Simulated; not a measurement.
# 1T-HfS2 monolayer in a perpendicular field, part 2 of 4

What dipole does a perpendicular field induce in the 1T-HfS2 monolayer, and does the gap follow? A positive field points along +c.

Plane-wave DFT, RPBE-D3(BJ), built-in PAW (the session's first sound run).

So far. Step 2 (Relaxation): The lattice constant a goes from 3.640 to 3.456 Å.

### 3. Atoms held, field 0

A sawtooth potential applies the field, turning back in the middle of the vacuum. With the dipole correction the typed value is the field outside the slab. The induced dipole is small, so the SCF threshold is tight.

The cell differs from the one that the last finished run ended in (c 30.224 → 20.986 Å).

input.yaml reads:

```yaml
crystal:
  lattice:
    - [3.4562761031, 0.0, 0.0]
    - [-1.7281380515, 2.9932229078, 0.0]
    - [0.0, 0.0, 20.9858395606]
  atoms:
    - { symbol: S, position: [0.6666666667, 0.3333333333, 0.4288606121] }
    - { symbol: Hf, position: [0.0, 0.0, 0.5] }
    - { symbol: S, position: [0.3333333333, 0.6666666667, 0.5711393879] }
kpoints:
  mp_grid: { grid: [18, 18, 1] }
  band_path:
    path: [[0, 0, 0], [0.5, 0, 0], [0.33333333, 0.33333333, 0], [0, 0, 0]]
    npoints: 16
hamiltonian:
  xc: rpbe
  dispersion: d3bj
scf:
  occupations: { method: fermi_dirac, width: 0.02585 }
  convergence: { dr2_threshold: 1.0e-10 }
efield:
  axis: 3
  dipole_correction: true
  ramp_position: 0.97
  ramp_width: 0.06
  amplitude: 0
output:
  dos: { projected: true, e_range: [-6, 5] }
  bader: true
  write_potential: true
  write_density: true
  volumetric_format: npy
  elf: true
```

Started as:

```bash
> dft run input.yaml --threads 2 --pin off --max-ram 3072MiB --backend cpu --events-out ev --progress --plain --runs-dir out
```

Numbers of over 12 decimals in the logs are rounded to 6 here.

Output:

```text
[...]
Crystal: 3 atoms, lattice volume = 217.107 Å³
Basis set: ecut = 420 eV, 4241 PW (Γ)
Bands: 23, of which v1, the nominal top of the filled ones, is band 19 counted from 1 (18 counted from 0)
Symmetry: 6 space group operations
k-points: 37 of 324 (time reversal used)
[...]
SCF iter   1: F=—  HF=-17554.209238 eV  |F-HF|=—  |Δ(HF+E_count)|=         —  Δρ=1.70e-3  dr2=1.46e-2  ethr=1.77e-3  p=0.000 e·Å  D=4.49e-14 V/Å  ΔV_dip=-0.00 eV  dr2_dipole=1.56e-8  V_vac-E_F(+/−)=5.48/5.48 eV  ⟨swp⟩=8.1  Hψ=4661  notcnv=0
efield: sawtooth ramp at fractional position 0.9700 (set: `efield.ramp_position`, or a place that a band, a saddle search or an elastic batch's reference lends), width 0.0600; the density the first Hamiltonian is built on has a dipole p = 0.000 e·Å; the dipole correction subtracts the counter field D = 4.49e-14 V/Å, which shifts the + side's vacuum level by -0.00 eV against the − side's; the planar-averaged density in the ramp window peaks in size at 8.9e-6 e/Å³
[...]
SCF iter   2: F=—  HF=-17554.214789 eV  |F-HF|=—  |Δ(HF+E_count)|=   5.55e-3  Δρ=1.75e-3  dr2=2.60e-2  ethr=3.84e-5  p=-0.000 e·Å  D=-8.05e-5 V/Å  ΔV_dip=0.00 eV  dr2_dipole=2.51e-7  V_vac-E_F(+/−)=5.65/5.65 eV  ⟨swp⟩=3.2  Hψ=2191  notcnv=0
[...]
SCF iter  11: F=-17554.210893 eV  HF=-17554.210893 eV  |F-HF|=4.37e-11  |Δ(HF+E_count)|=    0.00e0  Δρ=7.64e-8  dr2=2.35e-11  ethr=1.00e-12  p=0.000 e·Å  D=1.13e-7 V/Å  ΔV_dip=-0.00 eV  dr2_dipole=5.56e-13  V_vac-E_F(+/−)=5.53/5.53 eV  ⟨swp⟩=4.1  Hψ=2666  notcnv=0
SCF 1 converged in 11 iterations: F = -17554.210893 eV  dr2 = 2.35e-11
[...]
NSCF: frozen V_eff on 49 k-points
efield: sawtooth ramp at fractional position 0.9700 (kept from the solve that this one continues, or follows in the run), width 0.0600; the density the first Hamiltonian is built on has a dipole p = 0.000 e·Å; the dipole correction subtracts the counter field D = 1.13e-7 V/Å, which shifts the + side's vacuum level by -0.00 eV against the − side's; the planar-averaged density in the ramp window peaks in size at 7.0e-8 e/Å³
WARN: The output density's exchange-correlation potential varies sharply where the density is thin. Do not read a vacuum level from v_tot or v_xc, or from such a field of the output density. On a cell that repeats whose density bears no net charge and no dipole along the vacuum's axis use v_es (v_loc + v_h of the components); under efield.dipole_correction with no amplitude use v_es + v_field, which holds any externa [...]
SCF converged after 11 iterations
Free energy (F): -17554.210893 eV
[...]
Internal energy: -17554.210893 eV  (E = F + TS)
E sigma→0 (E₀):  -17554.210893 eV
Entropy (-TS):   -0.000000 eV (-0.000 meV/atom)
Fermi energy:    -0.881699 eV
Dipole field:    D = 0.000001 V/Å  (p = 0.000001 e·Å, saw-weighted, corrected)
Work function:   Φ+ = 5.5255 eV   Φ− = 5.5255 eV
Levels:          The Fermi level and band energies are counted from a zero that moves with the ramp; work functions are not
[...]
--- Band table (eV; the first three rows and the last of 37) ---
  k-point 0: bands = [... 15 lower, -3.9615, -2.6799, -1.2283, -1.2283, 0.7814, 0.7814, 1.1477, 3.9654]
  k-point 1: bands = [... 15 lower, -3.9408, -2.5529, -1.5203, -1.3469, 0.7964, 0.9242, 1.2270, 4.0511]
  k-point 2: bands = [... 15 lower, -3.8858, -2.3221, -2.1911, -1.6152, 0.6978, 1.2621, 1.4707, 3.8061]
  k-point 36: bands = [... 15 lower, -5.1998, -3.6048, -3.6048, -3.4660, 1.8634, 2.2788, 2.2788, 4.8977]
--- Bader charges: 3 sites ---
  site symbol  charge [e]  shift [e]
     0      S     -1.0548     0.0001
     1     Hf      2.1097     0.0002
     2      S     -1.0548     0.0001
  estimated error of the sums over rays = 1.0e-3 e
```

The job ended after 49 s (2 threads of Arm Neoverse N1, shared host; peak memory 0.51 GiB; 95 s of CPU time).

Numbers from this step:

* dipole along the normal: 1.29e-6 e·Å
* gap along the path: 0.7161 eV
* smallest direct gap along the path: 1.811 eV
* ionisation energy, upper face: 5.872 eV
* electron affinity, upper face: 5.156 eV
* gap, the smaller of path and mesh: 0.7161 eV

Running mean over a fixed 2.8 Å (it still follows the layers) of the planar mean; the ramp of the sawtooth is left out. The electron's electrostatic potential energy less the Fermi level by z:

z (Å), electron's electrostatic potential energy less the Fermi level (eV) and a bar from the least value:
```
      3.0       5.53 ##############################
      3.5       5.53 ##############################
      4.0       5.53 ##############################
      4.5       5.53 ##############################
      5.0       5.52 ##############################
      5.5       5.52 ##############################
      6.0       5.50 ##############################
      6.5       5.38 ##############################
      7.0       4.82 #############################
      7.5       3.14 #########################
      8.0       0.94 ####################
      8.5      -1.34 ###############
      9.0      -4.16 #########
      9.5      -6.99 ####
     10.0      -8.39 #
     10.5      -8.64 
     11.0      -8.38 #
     11.5      -6.92 ####
     12.0      -4.07 ##########
     12.5      -1.27 ################
     13.0       1.01 ####################
     13.5       3.20 #########################
     14.0       4.85 #############################
     14.5       5.39 ##############################
     15.0       5.50 ##############################
     15.5       5.52 ##############################
     16.0       5.52 ##############################
     16.5       5.53 ##############################
     17.0       5.53 ##############################
     17.5       5.53 ##############################
     18.0       5.53 ##############################
```

The density of states has structure finer than the step of the table below, so its rows give means over 0.25 eV, whole bins alone (the curve runs from -6 to 2.35 eV). Peaks (eV: height): -4.260: 6.39, -4.070: 7.83, -3.220: 9.25, -3.050: 15.8, -2.970: 10.9, -2.060: 10.5, -1.310: 4.55.

Table of density of states by energy, zero at the Fermi level of the run, which the smearing sets inside the gap; means over each step:

| energy (eV) | density of states (states/eV a cell) |
| --- | --- |
| -5.75 | 0.320 |
| -5.50 | 0.875 |
| -5.25 | 1.05 |
| -5.00 | 1.82 |
| -4.75 | 1.85 |
| -4.50 | 1.82 |
| -4.25 | 3.59 |
| -4.00 | 4.10 |
| -3.75 | 0.713 |
| -3.50 | 2.46 |
| -3.25 | 3.96 |
| -3.00 | 7.02 |
| -2.75 | 3.09 |
| -2.50 | 1.38 |
| -2.25 | 1.92 |
| -2.00 | 3.86 |
| -1.75 | 2.61 |
| -1.50 | 3.01 |
| -1.25 | 2.27 |
| -1.00 | 0.588 |
| -0.75 | 0.360 |
| -0.50 | 0.269 |
| -0.25 | 0.00631 |
| 0.00 | 0 |
| 0.25 | 0.00546 |
| 0.50 | 0.726 |
| 0.75 | 0.899 |
| 1.00 | 1.00 |
| 1.25 | 1.12 |
| 1.50 | 1.39 |
| 1.75 | 1.75 |
| 2.00 | 1.23 |

Projected DOS per atom over height of the atomic layer and energy from the Fermi level. Layers: S Hf S from below.

Ten even steps from '0' (0.00 states/eV) to '9' (1.87 states/eV), each cell a mean:
```
151
060
040
030
030
000
000
000
000
404
717
717
313
747
989
333
535
646
333
222
111
000
```
Columns: height of the atomic layer (Å) from 9 to 12.0; rows upwards: energy from the Fermi level (eV) from -5.96 to 2.32.

Electronic bands along the path, in eV, zero at the Fermi level of the run, which the smearing sets inside the gap:

| point | band 16 | band 17 | band 18 | band 19 | band 20 | band 21 | band 22 | band 23 |
| --- | --- | --- | --- | --- | --- | --- | --- | --- |
| Γ | -3.08 | -1.80 | -0.35 | -0.35 | 1.66 | 1.66 | 2.03 | 4.85 |
| halfway | -3.22 | -2.87 | -1.35 | -1.34 | 0.96 | 3.12 | 3.12 | 4.75 |
| M | -3.30 | -3.06 | -2.06 | -1.44 | 0.37 | 4.27 | 4.61 | 5.65 |
| halfway | -3.21 | -3.00 | -2.68 | -2.12 | 1.43 | 3.84 | 4.01 | 5.28 |
| K | -4.32 | -2.72 | -2.72 | -2.58 | 2.75 | 3.16 | 3.16 | 5.78 |
| halfway | -3.60 | -2.64 | -2.28 | -1.33 | 1.85 | 2.06 | 3.95 | 4.69 |
| Γ | -3.08 | -1.80 | -0.35 | -0.35 | 1.66 | 1.66 | 2.03 | 4.85 |

The electronic bands as a text plot (rows in eV, shown from -5.7 to 4.5 only):

```
    4.3 |       +        ++++++++++          +++++++
    3.9 |             ++++      +++++       +       ++
    3.4 |           ++               ++++ ++          +++
    3.0 |        +++                   +++++             +
    2.6 |    ++++                      +++++++++          +++
    2.2 |++++++                      ++      +++++++++++++   ++++
    1.7 |++++++                     +              ++++++++++++++
    1.3 |      ++++               ++
    0.9 |          +++          ++
    0.5 |             ++++++++++
    0.0 |
   -0.4 |***                                                 ****
   -0.8 |  *****                                            ***
   -1.3 |   ******************                      *********
   -1.7 |******     ****      **                ****   ** ** ****
   -2.1 |      *        **************       ***    ***  *
   -2.5 |       *                 **  *******    ********
   -3.0 |*******************************  *********    **********
   -3.4 |  **      *******************       **********     ***
   -3.8 |    ****** *     ********    *     *            ***
   -4.2 |          * *****        ***********************
   -4.7 |      *******                 ************    *****
   -5.1 |******       ***           ***                     *****
   -5.5 |                ***********
         Γ                   M           K                      Γ
```

Electrostatic potential energy in the ca plane at fractional y = 0.000, with atoms of Hf within 0.2 Å of it. With pseudopotentials it is smooth inside the atoms' cores, unlike the true potential.

Ten even steps from '0' (-33 eV) to '9' (5 eV), each cell a mean:
```
99999999999999999999862000048999999999999999
99999999999999999999875100368999999999999999
99999999999999999999887655678899999999999999
99999999999999999998788888887889999999999999
99999999999999999998778888887789999999999999
99999999999999999998888777788899999999999999
99999999999999999999886422578999999999999999
99999999999999999999873000158999999999999999
99999999999999999999861000047999999999999999
```
Columns run along c (16.0 Å, from fractional 0.08 to 0.85 of the cell; values clipped at the 3rd and 97th percentile), rows up along a (3.5 Å). Atoms in or near the plane, at fractional coordinates: Hf at (0.50, 0.00).

ELF in the ca plane at fractional y = 0.000, with atoms of Hf within 0.2 Å of it. It is the smooth field of the valence electrons, not physical close to the nuclei.

Ten even steps from '0' (0.00) to '9' (0.83), each cell a mean:
```
00000000000000000001105999820100000000000000
00000000000000000123422687413431000000000000
00000000000000001367873121258875200000000000
00000000000000013689997412589987420000000000
00000000000000013689998523699997520000000000
00000000000000002578986211479986310000000000
00000000000000000245642354236653100000000000
00000000000000000011213899611210000000000000
00000000000000000000006999820000000000000000
```
Columns run along c (16.0 Å, from fractional 0.08 to 0.85 of the cell), rows up along a (3.5 Å). Atoms in or near the plane, at fractional coordinates: Hf at (0.50, 0.00).

Valence density in the ca plane at fractional y = 0.000, with atoms of Hf within 0.2 Å of it. It is the smooth field of the valence electrons, not physical close to the nuclei.

Values in e/Å³, 5 rows by 16 columns, each cell a mean:
```
 0  0  0  0  0  0  0  0  7  7  0  0  0  0  0  0
 0  0  0  0  0  0  0  0  0  0  0  0  0  0  0  0
 0  0  0  0  0  0  0  0  0  0  0  0  0  0  0  0
 0  0  0  0  0  0  0  0  1  1  0  0  0  0  0  0
 0  0  0  0  0  0  0  0 11 11  0  0  0  0  0  0
```
Columns run along c (16.0 Å, from fractional 0.08 to 0.85 of the cell), rows up along a (3.5 Å). Atoms in or near the plane, at fractional coordinates: Hf at (0.50, 0.00).

The gap is 0.72 eV, with the valence edge 5.87 eV and the conduction edge 5.16 eV under the upper vacuum level. Spin-orbit coupling, left out in this run, matters for the bands of elements this heavy.

### 4. Single point, field 0.03 V/Å

Edit input.yaml of step 3 so:

```diff
@@ -25,6 +25,4 @@
   ramp_width: 0.06
-  amplitude: 0
+  amplitude: 0.03
 output:
-  dos: { projected: true, e_range: [-6, 5] }
-  bader: true
   write_potential: true
@@ -32,2 +30 @@
   volumetric_format: npy
-  elf: true
```

Output:

```text
[...]
Crystal: 3 atoms, lattice volume = 217.107 Å³
Basis set: ecut = 420 eV, 4241 PW (Γ)
Bands: 23, of which v1, the nominal top of the filled ones, is band 19 counted from 1 (18 counted from 0)
Symmetry: 6 space group operations
k-points: 37 of 324 (time reversal used)
[...]
--- Band table (eV; the first three rows and the last of 37) ---
  k-point 0: bands = [... 15 lower, -3.9615, -2.6799, -1.2283, -1.2283, 0.7814, 0.7814, 1.1477, 3.9501]
  k-point 1: bands = [... 15 lower, -3.9409, -2.5529, -1.5203, -1.3469, 0.7964, 0.9242, 1.2270, 4.0279]
  k-point 2: bands = [... 15 lower, -3.8858, -2.3222, -2.1911, -1.6152, 0.6978, 1.2620, 1.4707, 3.8047]
  k-point 36: bands = [... 15 lower, -5.1973, -3.6088, -3.6009, -3.4661, 1.8633, 2.2788, 2.2788, 4.8942]
[key lines of the parts left out:]
SCF converged after 13 iterations
Free energy (F): -17554.211018 eV
Fermi energy:    -0.881729 eV
Dipole field:    D = 0.006928 V/Å  (p = 0.008312 e·Å, saw-weighted, corrected)
```

The job ended after 39 s (2 threads; peak memory 0.49 GiB; 64 s of CPU time).

The dipole is 0.00831 e·Å, and the gap 0.716 eV.

### 5. Single point, field -0.03 V/Å

Edit input.yaml of step 4 so:

```diff
@@ -25,3 +25,3 @@
   ramp_width: 0.06
-  amplitude: 0.03
+  amplitude: -0.03
 output:
```

Output:

```text
[...]
Crystal: 3 atoms, lattice volume = 217.107 Å³
Basis set: ecut = 420 eV, 4241 PW (Γ)
Bands: 23, of which v1, the nominal top of the filled ones, is band 19 counted from 1 (18 counted from 0)
Symmetry: 6 space group operations
k-points: 37 of 324 (time reversal used)
[...]
--- Band table (eV; the first three rows and the last of 37) ---
  k-point 0: bands = [... 15 lower, -3.9615, -2.6799, -1.2283, -1.2283, 0.7814, 0.7814, 1.1477, 3.9501]
  k-point 1: bands = [... 15 lower, -3.9409, -2.5529, -1.5203, -1.3469, 0.7964, 0.9242, 1.2269, 4.0279]
  k-point 2: bands = [... 15 lower, -3.8858, -2.3222, -2.1911, -1.6152, 0.6978, 1.2620, 1.4706, 3.8047]
  k-point 36: bands = [... 15 lower, -5.1973, -3.6088, -3.6009, -3.4661, 1.8633, 2.2788, 2.2788, 4.8942]
[key lines of the parts left out:]
SCF converged after 13 iterations
Free energy (F): -17554.211018 eV
Fermi energy:    -0.881732 eV
Dipole field:    D = -0.006927 V/Å  (p = -0.008311 e·Å, saw-weighted, corrected)
```

Run time: 44 s. Hardware: 2 threads; peak memory 0.49 GiB.

The dipole is -0.00831 e·Å, and the gap 0.716 eV.

### 6. Atoms held, field 0.15 V/Å

Edit input.yaml of step 5 so:

```diff
@@ -25,3 +25,3 @@
   ramp_width: 0.06
-  amplitude: -0.03
+  amplitude: 0.15
 output:
```

Output:

```text
[...]
Crystal: 3 atoms, lattice volume = 217.107 Å³
Basis set: ecut = 420 eV, 4241 PW (Γ)
Bands: 23, of which v1, the nominal top of the filled ones, is band 19 counted from 1 (18 counted from 0)
Symmetry: 6 space group operations
k-points: 37 of 324 (time reversal used)
[...]
--- Band table (eV; the first three rows and the last of 37) ---
  k-point 0: bands = [... 15 lower, -3.9623, -2.6808, -1.2291, -1.2291, 0.7807, 0.7807, 1.1461, 3.7161]
  k-point 1: bands = [... 15 lower, -3.9417, -2.5538, -1.5211, -1.3477, 0.7956, 0.9235, 1.2253, 3.7753]
  k-point 2: bands = [... 15 lower, -3.8866, -2.3232, -2.1917, -1.6160, 0.6970, 1.2613, 1.4689, 3.7591]
  k-point 36: bands = [... 15 lower, -5.1880, -3.6254, -3.5858, -3.4667, 1.8626, 2.2779, 2.2780, 4.8796]
[key lines of the parts left out:]
SCF converged after 14 iterations
Free energy (F): -17554.214010 eV
Fermi energy:    -0.882451 eV
Dipole field:    D = 0.034634 V/Å  (p = 0.041554 e·Å, saw-weighted, corrected)
```

The job ended after 44 s (2 threads; peak memory 0.49 GiB).

The dipole is 0.0416 e·Å, and the gap 0.716 eV.

### 7. Single point, field 0.25 V/Å

Edit input.yaml of step 6 so:

```diff
@@ -25,3 +25,3 @@
   ramp_width: 0.06
-  amplitude: 0.15
+  amplitude: 0.25
 output:
```

Output:

```text
[...]
Crystal: 3 atoms, lattice volume = 217.107 Å³
Basis set: ecut = 420 eV, 4241 PW (Γ)
Bands: 23, of which v1, the nominal top of the filled ones, is band 19 counted from 1 (18 counted from 0)
Symmetry: 6 space group operations
k-points: 37 of 324 (time reversal used)
[...]
--- Band table (eV; the first three rows and the last of 37) ---
  k-point 0: bands = [... 15 lower, -3.9638, -2.6824, -1.2305, -1.2305, 0.7793, 0.7793, 1.1430, 3.4210]
  k-point 1: bands = [... 15 lower, -3.9432, -2.5554, -1.5224, -1.3491, 0.7942, 0.9221, 1.2223, 3.4769]
  k-point 2: bands = [... 15 lower, -3.8882, -2.3250, -2.1929, -1.6174, 0.6955, 1.2599, 1.4656, 3.5902]
  k-point 36: bands = [... 15 lower, -5.1810, -3.6400, -3.5740, -3.4679, 1.8611, 2.2764, 2.2765, 4.8663]
[key lines of the parts left out:]
SCF converged after 14 iterations
Free energy (F): -17554.219551 eV
Fermi energy:    -0.883799 eV
Dipole field:    D = 0.057733 V/Å  (p = 0.069269 e·Å, saw-weighted, corrected)
```

Run time: 50 s. Hardware: 2 threads; peak memory 0.5 GiB.

The dipole is 0.0693 e·Å, and the gap 0.716 eV.

### 8. Atoms held, field -0.25 V/Å

Edit input.yaml of step 7 so:

```diff
@@ -25,4 +25,6 @@
   ramp_width: 0.06
-  amplitude: 0.25
+  amplitude: -0.25
 output:
+  dos: { projected: true, e_range: [-6, 5] }
+  bader: true
   write_potential: true
@@ -30 +32,2 @@
   volumetric_format: npy
+  elf: true
```

Output:

```text
[...]
Crystal: 3 atoms, lattice volume = 217.107 Å³
Basis set: ecut = 420 eV, 4241 PW (Γ)
Bands: 23, of which v1, the nominal top of the filled ones, is band 19 counted from 1 (18 counted from 0)
Symmetry: 6 space group operations
k-points: 37 of 324 (time reversal used)
[...]
k-point 2: bands = [... 15 lower, -3.8882, -2.3250, -2.1929, -1.6174, 0.6955, 1.2599, 1.4656, 3.5902]
  k-point 36: bands = [... 15 lower, -5.1810, -3.6400, -3.5740, -3.4679, 1.8611, 2.2764, 2.2765, 4.8663]
--- Bader charges: 3 sites ---
  site symbol  charge [e]  shift [e]
     0      S     -1.0439     0.0001
     1     Hf      2.1096     0.0002
     2      S     -1.0657     0.0001
  estimated error of the sums over rays = 9.9e-4 e
[key lines of the parts left out:]
SCF converged after 13 iterations
Free energy (F): -17554.219551 eV
Fermi energy:    -0.883802 eV
Dipole field:    D = -0.057735 V/Å  (p = -0.069271 e·Å, saw-weighted, corrected)
```

The job ended after 68 s (2 threads; peak memory 0.5 GiB; 1.7 min of CPU time).

The dipole is -0.0693 e·Å, and the gap 0.716 eV.

[end of part 2 of 4]

[Logs are printed without paths, hosts, clocks, repeated set-up lines and the standing remarks that a program may print on its own settings, such as how far it seeks lower states.]

[Hosts, paths, dates, database ids (printed as entryN), source tags and the programs' standing remarks are cut or masked in the printed files.]

[Maps of the electrostatic potential energy from the program leave out the sawtooth potential of an applied field or a dipole correction, so their vacuum need not be flat; planar profiles and work functions include it.]

[The density of states shown here was stored with 400 of the rows of the run's finer table, so its peaks can read low, often by over a quarter, or be missed, and its means over a window can be off by a tenth or more.]
